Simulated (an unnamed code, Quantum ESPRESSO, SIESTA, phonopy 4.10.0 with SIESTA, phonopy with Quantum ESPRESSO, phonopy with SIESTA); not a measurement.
# Li3HS (Pm-3m): converging finite-displacement phonons, part 3 of 3

Aim: how the phonons of Li3HS (Pm-3m) from displaced cells move with one setting.

Quantum ESPRESSO 7.5; DFT PBE, scalar-relativistic, plane waves, JTH PAW pseudopotentials (first level; the others are named where they enter).

So far, highest optical zone-centre mode (no LO-TO term) (cm⁻¹): step 5 (from forces to phonons, Quantum ESPRESSO PBE (own cell)) 591; step 7 (force constants by phonopy, basis TZP) 597; step 10 (from forces to phonons, basis SZ) 667; step 13 (from forces to phonons, basis SZP) 610; step 16 (force constants by phonopy, basis DZ) 700.

## Step 18: Forces on displaced atoms, basis DZP

Strictly confined atomic orbitals (DZP) keep the basis small; forces then carry an error of the basis and a ripple from the real-space grid.

This step: DFT PBE, numerical atomic orbitals (DZP), PseudoDojo norm-conserving pseudopotentials converted to PSML (SIESTA 5.4.2).

File forces.py:

```python
import os
import numpy as np
from ase.io import read, write
from ase.units import Rydberg
from ase.calculators.siesta import Siesta
from ase.calculators.siesta.parameters import Species
from glob import glob

def calculator(label):
    return Siesta(label='siesta', directory=label, command='mpirun -n 4 siesta < PREFIX.fdf > PREFIX.out', xc='PBE', basis_set='DZP',
                  energy_shift=0.005 * Rydberg, mesh_cutoff=800 * Rydberg, spin='non-polarized', pseudo_path=os.path.abspath('pseudo'), symlink_pseudos=True,
                  species=[Species(symbol=e, basis_set='DZP', pseudopotential=e + '.psml') for e in ['H', 'S', 'Li']],
                  fdf_arguments={'kgrid.MonkhorstPack': ['6 0 0 0.0', '0 6 0 0.0', '0 0 6 0.0'], 'SCF.DM.Tolerance': 1e-6, 'MaxSCFIterations': 200, 'SCF.MustConverge': True,
                                 'ElectronicTemperature': '0.01 eV', 'SCF.Mixer.Weight': 0.2, 'SCF.Mixer.History': 8, 'Diag.ParallelOverK': True, 'PAO.Polarization.NonPerturbative': True,
                                 'Grid.CellSampling': ['0.5 0.5 0.0', '0.5 0.0 0.5', '0.0 0.5 0.5']})

forces = []
for name in sorted(glob('POSCAR-*')):
    atoms = read(name, format='vasp')
    atoms.calc = calculator(name.replace('POSCAR', 'disp'))
    forces.append(atoms.get_forces())
    print(name, 'energy', round(atoms.get_potential_energy(), 6), 'eV  largest force', round(float(abs(forces[-1]).max()), 5), 'eV/A', flush=True)
np.save('forces.npy', np.array(forces))
```

File POSCAR:

```
H  S  Li
 1.0000000000000000
     4.5614879999999980    0.0000000000000000    0.0000000000000000
     0.0000000000000000    4.5614879999999980    0.0000000000000000
     0.0000000000000000    0.0000000000000000    4.5614879999999980
 H   S   Li 
   1   1   3
Direct
  0.0000000000000000  0.0000000000000000  0.0000000000000000
  0.5000000000000000  0.5000000000000000  0.5000000000000000
  0.5000000000000000  0.5000000000000000  0.0000000000000000
  0.5000000000000000  0.0000000000000000  0.5000000000000000
  0.0000000000000000  0.5000000000000000  0.5000000000000000
```

File displace.py:

```python
import phonopy
from phonopy.interface.calculator import read_crystal_structure, write_supercells_with_displacements

cell, info = read_crystal_structure('POSCAR', interface_mode='vasp')
ph = phonopy.Phonopy(cell, supercell_matrix=[1, 1, 1], primitive_matrix='P')
ph.generate_displacements(distance=0.02)
write_supercells_with_displacements('vasp', ph.supercell, ph.supercells_with_displacements)
ph.save('phonopy_disp.yaml')
print(len(ph.supercells_with_displacements), 'displaced supercells of', len(ph.supercell), 'atoms')
```

Command:

```
> python displace.py
> python forces.py
```

Log:

```text
POSCAR-001 energy -906.746384 eV  largest force 0.01819 eV/A
POSCAR-002 energy -906.744775 eV  largest force 0.15848 eV/A
POSCAR-003 energy -906.745588 eV  largest force 0.11165 eV/A
```

The largest force components lie between 0.018 and 0.16 eV/Å.

## Step 19: From forces to phonons, basis DZP

File phonons.py:

```python
import numpy as np
import phonopy

ph = phonopy.load('phonopy_disp.yaml', produce_fc=False, is_nac=False)
f = np.load('forces.npy')
ph.forces = f - f.mean(axis=1, keepdims=True)
ph.produce_force_constants()
ph.symmetrize_force_constants()
ph.run_qpoints([[0, 0, 0]])
print('THz', np.round(ph.qpoints.frequencies[0], 3))
ph.set_irreps([0, 0, 0], degeneracy_tolerance=0.05)
ph.show_irreps()
```

Command:

```
> python phonons.py
```

Log:

```text
THz [-11.075 -11.075 -11.075  -3.492  -3.492  -3.492  -0.      0.      0.
   8.842   8.842   8.842  18.109  18.109  18.109]

-------------------------------
  Irreducible representations
-------------------------------
q-point: [0. 0. 0.]
Point group: m-3m
Point group at q-point: m-3m

Original rotation matrices:

     1         2         3         4         5         6
 --------  --------  --------  --------  --------  --------
  1  0  0  -1  0  0   0 -1  0   0  1  0  -1  0  0   1  0  0
  0  1  0   0 -1  0   1  0  0  -1  0  0   0 -1  0   0  1  0
  0  0  1   0  0 -1   0  0  1   0  0 -1   0  0  1   0  0 -1

     7         8         9        10        11        12
 --------  --------  --------  --------  --------  --------
[...]
13        14        15        16        17        18
 --------  --------  --------  --------  --------  --------
[...]
37        38        39        40        41        42
[...]
43        44        45        46        47        48
[...]
Transformation matrix:

 1.000  0.000  0.000
[...]
C2        sgd       C3        S6        C4        S4
[...]
C3        S6        C2        sgd       C3        S6
[...]
C4        S4        C3        S6        C4        S4
[...]
C3        S6        C2        sgd       C3        S6
 --------  --------  --------  --------  --------  --------
[...]
C2        sgd       C3        S6        C4        S4
 --------  --------  --------  --------  --------  --------
[...]
0  0 -1   0  0  1   0  0 -1   0  0  1   0  0 -1   0  0  1
  0 -1  0   0  1  0  -1  0  0   1  0  0   0  1  0   0 -1  0

Character table:

  1 ( -11.075): T1u
    ( 3,   0.0) ( 3, 180.0) ( 1,   0.0) ( 1, 180.0) ( 1, 180.0) ( 1,   0.0)
    ( 1,   0.0) ( 1, 180.0) ( 1, 180.0) ( 1,   0.0) ( 1, 180.0) ( 1,   0.0)
    ( 1, 180.0) ( 1,   0.0) ( 1, 180.0) ( 1,   0.0) ( 0,   0.0) ( 0,   0.0)
[...]
4 (  -3.492): T2u
[...]
7 (   0.000): T1u
[...]
10 (   8.842): T1u
[...]
13 (  18.109): T1u
[...]
( 0,   0.0) ( 0,   0.0) ( 1, 180.0) ( 1,   0.0) ( 0,   0.0) ( 0,   0.0)
    ( 1, 180.0) ( 1,   0.0) ( 0,   0.0) ( 0,   0.0) ( 1,   0.0) ( 1, 180.0)
```

The highest optical mode goes from 591 cm⁻¹ in the first run to 604 cm⁻¹ in the same cell.

## Step 20: The two compared: Quantum ESPRESSO PBE JTH PAW 50 (own cell) and SIESTA PBE DZP

Numbers from this step:

* root-mean-square difference: 9.52 cm⁻¹
* largest difference: 13.39 cm⁻¹

Optical modes, paired by symmetry label. Frequencies side by side, by row:

```csv
q (reciprocal lattice),mode,Quantum ESPRESSO PBE JTH PAW 50 (own cell) (cm⁻¹),SIESTA PBE DZP (cm⁻¹)
0 0 0,1,-378.5,-369.4
0 0 0,2,-378.5,-369.4
0 0 0,3,-378.5,-369.4
0 0 0,4,-117.6,-116.5
0 0 0,5,-117.6,-116.5
0 0 0,6,-117.6,-116.5
0 0 0,10,305,294.9
0 0 0,11,305,294.9
0 0 0,12,305,294.9
0 0 0,13,590.6,604
0 0 0,14,590.6,604
0 0 0,15,590.6,604
```

The largest difference on the solved modes is 13.4 cm⁻¹, 2.3 % of the first level's highest frequency, on a mode that goes from 591 to 604 cm⁻¹.

## Step 21: All levels side by side

Results are set side by side.

Optical modes at the zone centre, no LO-TO term. Levels:

```csv
level,volume (Å³/atom),highest (cm⁻¹),median (cm⁻¹),lowest optical (cm⁻¹),imaginary modes
Quantum ESPRESSO PBE JTH PAW 50 (own cell),18.98,590.6,93.7,-378.5,6
SIESTA PBE TZP,18.98,596.7,96.9,-366.8,6
SIESTA PBE SZ,18.98,667.3,144.4,-368.1,6
SIESTA PBE SZP,18.98,610.5,72.7,-387.6,6
SIESTA PBE DZ,18.98,700.5,120.6,-330.5,6
SIESTA PBE DZP,18.98,604,89.2,-369.4,6
```

The highest mode spans 590.6 to 700.5 cm⁻¹ over the rows.

## Step 22: What came out

| Quantity | Value |
| --- | --- |
| space group after relaxation | Pm-3m |
| highest and lowest optical mode, Quantum ESPRESSO PBE JTH PAW 50 (own cell) | 591 and -378 cm⁻¹ |
| highest and lowest optical mode, SIESTA PBE TZP | 597 and -367 cm⁻¹ |
| highest and lowest optical mode, SIESTA PBE SZ | 667 and -368 cm⁻¹ |
| highest and lowest optical mode, SIESTA PBE SZP | 610 and -388 cm⁻¹ |
| highest and lowest optical mode, SIESTA PBE DZ | 700 and -330 cm⁻¹ |
| highest and lowest optical mode, SIESTA PBE DZP | 604 and -369 cm⁻¹ |
| highest optical zone-centre mode (no LO-TO term) (first level) | 590.6 cm⁻¹ |

In words: No other member holds the modes within 6 cm⁻¹ of SIESTA PBE TZP; the nearest moves one by 8.0 cm⁻¹, so the series doesn't show convergence. Against the plane-wave reference SIESTA PBE TZP misses by 1.4 % of its highest frequency (root mean square), an offset that the series doesn't resolve (program, basis, potentials). With Quantum ESPRESSO PBE the optical modes of Li3HS at the zone centre run from 378i to 591 cm⁻¹, so the structure is a saddle point at this level. Without the LO-TO term the highest polar mode is the transverse one. Every level has imaginary modes at the zone centre, so this structure is a saddle point. All members share one cell. These are harmonic frequencies at zero temperature: anharmonic shifts and linewidths and thermal expansion are left out. The structure is a hypothetical one, built on a prototype.

[Host names and launcher messages were left out of these logs when they were recorded.]

[Logs are printed without paths, hosts, clocks, repeated set-up lines and the standing remarks that a program may print on its own settings, such as how far it seeks lower states.]

[Hosts, paths, dates, database ids (printed as entryN), source tags and the programs' standing remarks are cut or masked in the printed files.]
